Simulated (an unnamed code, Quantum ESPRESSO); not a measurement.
# Screening and band shifts of 1T-CaBr2, 1 layer, part 2 of 6

How does 1T-CaBr2, 1 layer respond to a gate-like field without added charge?

Quantum ESPRESSO 7.5; plane-wave DFT, PBE, GBRV ultrasoft pseudopotentials; geometry and cross-check by the unnamed code with PAW datasets.

So far: The starting structure; Relaxation with the unnamed code.

## (3) Self-consistent run: no field

The zero-field run is the reference. tefield and dipfield are on already, so that all runs share k-points and boundary.

Level of this step: plane-wave DFT, PBE, GBRV ultrasoft pseudopotentials (Quantum ESPRESSO 7.5).

Contents of f0.in:

```
&control
  prefix = 'f0'
  outdir = './out'
  pseudo_dir = './pseudo'
  calculation = 'scf'
  tprnfor = .true.
  tefield = .true.
  dipfield = .true.
/
&system
  ibrav = 0
  nat = 3
  ntyp = 2
  ecutwfc = 40
  ecutrho = 200
  occupations = 'smearing'
  smearing = 'fd'
  degauss = 0.004
  edir = 3
  emaxpos = 0.97
  eopreg = 0.04
  eamp = 0.0
/
&electrons
  conv_thr = 1e-09
  mixing_beta = 0.4
  electron_maxstep = 120
  mixing_mode = 'plain'
/
ATOMIC_SPECIES
  Br  79.9040  br_pbe_v1.4.uspp.F.UPF
  Ca  40.0780  ca_pbe_v1.uspp.F.UPF
CELL_PARAMETERS angstrom
  4.27691347876075 0.00000000000000 -0.00000000000000
  -2.13845673938037 3.70391572239488 0.00000000000000
  -0.00000000000000 0.00000000000000 20.02392504320000
ATOMIC_POSITIONS crystal
  Br  0.666666666667 0.333333333333 0.421853319382
  Ca  0.000000000000 0.000000000000 0.500000015574
  Br  0.333333333333 0.666666666667 0.578146665044
K_POINTS automatic
  6 6 1 0 0 0
```

Launch:

```console
$ OMP_NUM_THREADS=1 mpirun -n 4 pw.x -nk 2 -in f0.in > f0.out
```

Output:

```text
Program PWSCF v.7.5 starts
[citation notice left out]

     Parallel version (MPI & OpenMP), running on       4 processor cores
     Number of MPI processes:                 4
     Threads/MPI process:                     1

     MPI processes distributed on     1 nodes
[...]
Current dimensions of program PWSCF are:
     Max number of different atomic species (ntypx) = 10
     Max number of k-points (npk) =  40000
     Max angular momentum in pseudopotentials (lmaxx) =  4
     Presently no symmetry can be used with electric field

     K-points division:     npool     =       2
     R & G space division:  proc/nbgrp/npool/nimage =       2
     Subspace diagonalization in iterative solution of the eigenvalue problem:
     a serial algorithm will be used

     Parallelization info
     --------------------
     sticks:   dense  smooth     PW     G-vecs:    dense   smooth      PW
     Min         456     360    111                51181    36552    6413
     Max         457     361    112                51182    36561    6422
     Sum         913     721    223               102363    73113   12835

     Using Slab Decomposition

     bravais-lattice index     =            0
     lattice parameter (alat)  =       8.0822  a.u.
     unit-cell volume          =    2140.6091 (a.u.)^3
     number of atoms/cell      =            3
     number of atomic types    =            2
     number of electrons       =        24.00
     number of Kohn-Sham states=           16
     kinetic-energy cutoff     =      40.0000  Ry
     charge density cutoff     =     200.0000  Ry
     scf convergence threshold =      1.0E-09
     mixing beta               =       0.4000
     number of iterations used =            8  plain     mixing
     Exchange-correlation= SLA  PW   PBE  PBE
                           (   1   4   3   4   0   0   0)

     celldm(1)=   8.082195  celldm(2)=   0.000000  celldm(3)=   0.000000
     celldm(4)=   0.000000  celldm(5)=   0.000000  celldm(6)=   0.000000

     crystal axes: (cart. coord. in units of alat)
               a(1) = (   1.000000   0.000000  -0.000000 )
               a(2) = (  -0.500000   0.866025   0.000000 )
               a(3) = (  -0.000000   0.000000   4.681863 )

     reciprocal axes: (cart. coord. in units 2 pi/alat)
               b(1) = (  1.000000  0.577350  0.000000 )
               b(2) = ( -0.000000  1.154701 -0.000000 )
               b(3) = (  0.000000  0.000000  0.213590 )

     PseudoPot. # 1 for Br read from file:
     ./pseudo/br_pbe_v1.4.uspp.F.UPF
     Pseudo is Ultrasoft + core correction, Zval =  7.0
     Generated by new atomic code, or converted to UPF format
     Using radial grid of  879 points,  6 beta functions with:
                l(1) =   0
                l(2) =   0
                l(3) =   1
                l(4) =   1
                l(5) =   2
                l(6) =   2
     Q(r) pseudized with  8 coefficients,  rinner =    1.100   1.100   1.100
                                                       1.100   1.100

     PseudoPot. # 2 for Ca read from file:
     ./pseudo/ca_pbe_v1.uspp.F.UPF
     Pseudo is Ultrasoft + core correction, Zval = 10.0
     Generated by new atomic code, or converted to UPF format
     Using radial grid of  845 points,  6 beta functions with:
                l(1) =   0
                l(2) =   0
                l(3) =   1
                l(4) =   1
                l(5) =   2
                l(6) =   2
     Q(r) pseudized with  8 coefficients,  rinner =    1.500   1.500   1.500
                                                       1.500   1.500

     atomic species   valence    mass     pseudopotential
     Br                7.00    79.90400     Br( 1.00)
     Ca               10.00    40.07800     Ca( 1.00)

     No symmetry found

   Cartesian axes

     site n.     atom                  positions (alat units)
         1        Br     tau(   1) = (   0.5000000   0.2886751   1.9750597  )
         2        Ca     tau(   2) = (   0.0000000   0.0000000   2.3409318  )
         3        Br     tau(   3) = (  -0.0000000   0.5773503   2.7068038  )

     number of k points=    20  Fermi-Dirac smearing, width (Ry)=  0.0040
                       cart. coord. in units 2pi/alat
        k(    1) = (   0.0000000   0.0000000   0.0000000), wk =   0.0555556
        k(    2) = (   0.0000000   0.1924501   0.0000000), wk =   0.1111111
        k(    3) = (   0.0000000   0.3849002   0.0000000), wk =   0.1111111
        k(    4) = (   0.0000000  -0.5773503   0.0000000), wk =   0.0555556
        k(    5) = (   0.1666667   0.0962250   0.0000000), wk =   0.1111111
        k(    6) = (   0.1666667   0.2886751   0.0000000), wk =   0.1111111
        k(    7) = (   0.1666667   0.4811252   0.0000000), wk =   0.1111111
        k(    8) = (   0.1666667  -0.4811252   0.0000000), wk =   0.1111111
        k(    9) = (   0.1666667  -0.2886751   0.0000000), wk =   0.1111111
        k(   10) = (   0.1666667  -0.0962250   0.0000000), wk =   0.1111111
[...]
k(   20) = (  -0.5000000  -0.8660254   0.0000000), wk =   0.0555556

     Dense  grid:   102363 G-vectors     FFT dimensions: (  40,  40, 180)

     Smooth grid:    73113 G-vectors     FFT dimensions: (  36,  36, 160)

     Initial potential from superposition of free atoms

     starting charge      23.9945, renormalised to      24.0000

     negative rho (up, down):  2.143E-04 0.000E+00

     Adding external electric field

     Computed dipole along edir(3) :
        Dipole                0.0000 Ry au,          0.0000 Debye
        Dipole field          0.0000 Ry au,

        Potential amp.       -0.0000 Ry
        Total length         36.3261 bohr

     Starting wfcs are   18 randomized atomic wfcs

     Self-consistent Calculation

     iteration #  1     ecut=    40.00 Ry     beta= 0.40
     Davidson diagonalization with overlap
     ethr =  1.00E-02,  avg # of iterations =  2.0

     Threshold (ethr) on eigenvalues was too large:
     Diagonalizing with lowered threshold

     Davidson diagonalization with overlap
     ethr =  2.01E-04,  avg # of iterations =  3.2

     negative rho (up, down):  1.057E-04 0.000E+00

     Adding external electric field

     Computed dipole along edir(3) :
        Dipole                0.0001 Ry au,          0.0001 Debye
        Dipole field          0.0000 Ry au,

        Potential amp.       -0.0000 Ry
        Total length         36.3261 bohr

     total energy              =    -169.06827799 Ry
     estimated scf accuracy    <       0.04779625 Ry

     iteration #  2     ecut=    40.00 Ry     beta= 0.40
[...]
negative rho (up, down):  6.097E-05 0.000E+00

[...]
Dipole               -0.0002 Ry au,         -0.0005 Debye
[...]
total energy              =    -169.07349921 Ry
     estimated scf accuracy    <       0.00668987 Ry

     iteration #  3     ecut=    40.00 Ry     beta= 0.40
[...]
negative rho (up, down):  7.751E-05 0.000E+00

[...]
Dipole                0.0003 Ry au,          0.0009 Debye
[...]
total energy              =    -169.07476108 Ry
     estimated scf accuracy    <       0.00100078 Ry

     iteration #  4     ecut=    40.00 Ry     beta= 0.40
[...]
negative rho (up, down):  5.373E-05 0.000E+00

[...]
Dipole               -0.0000 Ry au,         -0.0000 Debye
[...]
total energy              =    -169.07488387 Ry
     estimated scf accuracy    <       0.00003919 Ry

     iteration #  5     ecut=    40.00 Ry     beta= 0.40
[...]
negative rho (up, down):  4.492E-05 0.000E+00

[...]
Dipole                0.0000 Ry au,          0.0001 Debye
[...]
total energy              =    -169.07489033 Ry
     estimated scf accuracy    <       0.00000723 Ry

     iteration #  6     ecut=    40.00 Ry     beta= 0.40
[...]
negative rho (up, down):  4.377E-05 0.000E+00

[...]
Dipole               -0.0001 Ry au,         -0.0002 Debye
[...]
total energy              =    -169.07489282 Ry
     estimated scf accuracy    <       0.00000418 Ry

     iteration #  7     ecut=    40.00 Ry     beta= 0.40
[...]
negative rho (up, down):  4.485E-05 0.000E+00

[...]
Dipole                0.0001 Ry au,          0.0002 Debye
[...]
total energy              =    -169.07489387 Ry
     estimated scf accuracy    <       0.00000008 Ry

     iteration #  8     ecut=    40.00 Ry     beta= 0.40
[...]
negative rho (up, down):  4.618E-05 0.000E+00

[...]
Dipole               -0.0000 Ry au,         -0.0000 Debye
[...]
total energy              =    -169.07489388 Ry
     estimated scf accuracy    <       0.00000007 Ry

     iteration #  9     ecut=    40.00 Ry     beta= 0.40
[...]
negative rho (up, down):  4.723E-05 0.000E+00

[...]
Dipole               -0.0000 Ry au,         -0.0000 Debye
[...]
total energy              =    -169.07489391 Ry
     estimated scf accuracy    <          2.5E-09 Ry

     iteration # 10     ecut=    40.00 Ry     beta= 0.40
[...]
negative rho (up, down):  4.906E-05 0.000E+00

[...]
Dipole                0.0000 Ry au,          0.0000 Debye
[...]
End of self-consistent calculation

          k = 0.0000 0.0000 0.0000 (  9107 PWs)   bands (ev):

   -43.4505 -24.4908 -24.4285 -24.4285 -17.4279 -17.1087  -6.3067  -5.3844
    -5.3844  -4.8054  -4.6877  -4.6877   0.5925   1.0426   1.0426   1.4860

          k = 0.0000 0.1925 0.0000 (  9112 PWs)   bands (ev):

   -43.4496 -24.4847 -24.4482 -24.4320 -17.3592 -17.1135  -6.2126  -5.6909
    -5.3789  -5.1254  -4.8180  -4.6918   0.7762   1.3033   1.3379   1.5324

          k = 0.0000 0.3849 0.0000 (  9136 PWs)   bands (ev):

   -43.4479 -24.4892 -24.4703 -24.4388 -17.2223 -17.1202  -6.3209  -6.0189
    -5.4297  -5.3525  -5.0727  -4.8285   0.4769   1.7223   1.8041   2.0336

          k = 0.0000-0.5774 0.0000 (  9166 PWs)   bands (ev):

   -43.4471 -24.5078 -24.4647 -24.4423 -17.1656 -17.1103  -6.5741  -6.0918
    -5.2779  -5.2529  -5.1598  -5.1466   0.3378   1.8921   2.0507   2.5896

          k = 0.1667 0.0962 0.0000 (  9112 PWs)   bands (ev):

   -43.4496 -24.4847 -24.4482 -24.4320 -17.3592 -17.1135  -6.2126  -5.6909
    -5.3789  -5.1254  -4.8180  -4.6918   0.7762   1.3033   1.3379   1.5324

          k = 0.1667 0.2887 0.0000 (  9146 PWs)   bands (ev):

   -43.4484 -24.4758 -24.4736 -24.4407 -17.2552 -17.1203  -6.1848  -5.9227
    -5.4691  -5.4200  -5.0572  -4.7445   0.9203   1.1172   1.8913   1.9204

[...]
the Fermi energy is    -2.7573 ev

!    total energy              =    -169.07489392 Ry
     estimated scf accuracy    <          6.1E-10 Ry
     smearing contrib. (-TS)   =      -0.00000000 Ry
     internal energy E=F+TS    =    -169.07489392 Ry

     The total energy is F=E-TS. E is the sum of the following terms:
     one-electron contribution =    -521.04331086 Ry
     hartree contribution      =     261.64397296 Ry
     xc contribution           =     -64.25652279 Ry
     ewald contribution        =     154.58096677 Ry
     electric field correction =       0.00000000 Ry

     convergence has been achieved in  10 iterations

     negative rho (up, down):  4.906E-05 0.000E+00

     Forces acting on atoms (cartesian axes, Ry/au):

     atom    1 type  1   force =     0.00000003    0.00000010    0.00015288
     atom    2 type  2   force =     0.00000002   -0.00000017   -0.00000043
     atom    3 type  1   force =    -0.00000005    0.00000007   -0.00015245

     Total force =     0.000216     Total SCF correction =     0.000073
     SCF correction compared to forces is large: reduce conv_thr to get better values

[...]
=------------------------------------------------------------------------------=
   JOB DONE.
=------------------------------------------------------------------------------=
```

Read from the output:

* free energy: -2300.3811 eV
* Fermi energy: -2.757 eV
* dipole along the normal: 0 e·Å
* valence top, on the run's zero: -4.688 eV
* conduction bottom, on the run's zero: 0.3378 eV
* gap by band count: 5.025 eV

The run needed 10 iterations to bring the estimated error under 1e-09 Ry.

## (4) Potential by pp.x

plot_num = 11 writes the bare and Hartree potential. It leaves out exchange and correlation, which fade slowly, so it flattens close to the surface.

Contents of f0.pot.in:

```
&inputpp
  prefix = 'f0'
  outdir = './out'
  filplot = 'f0.pot.dat'
  plot_num = 11
/
```

Launch:

```console
$ OMP_NUM_THREADS=1 mpirun -n 4 pp.x -in f0.pot.in > f0.pot.out
```

This step gave:

| Item | Value |
| --- | --- |
| slope of the potential above | 1.75e-5 eV/Å |
| upper vacuum line continued to the top atoms, over the valence top | 7.615 eV |
| slope of the potential below | -9.80e-6 eV/Å |
| lower vacuum line continued to the bottom atoms, over the valence top | 7.615 eV |
| vacuum level at the upper face over the valence top of the mesh | 7.615 eV |
| vacuum level at the lower face over the valence top of the mesh | 7.615 eV |

The vacuum is flat to 0.1 meV/Å, so its level is well defined. Inside the slab the curve depends on the local part of the pseudopotentials; only the vacuum level has a meaning of its own.

[end of part 2 of 6]

[Logs are printed without paths, hosts, clocks, repeated set-up lines and the standing remarks that a program may print on its own settings, such as how far it seeks lower states.]

[Hosts, paths, dates, database ids (printed as entryN), source tags and the programs' standing remarks are cut or masked in the printed files.]

[Maps of the electrostatic potential energy from the unnamed code leave out the sawtooth potential of an applied field or a dipole correction, so their vacuum need not be flat; planar profiles and work functions include it.]
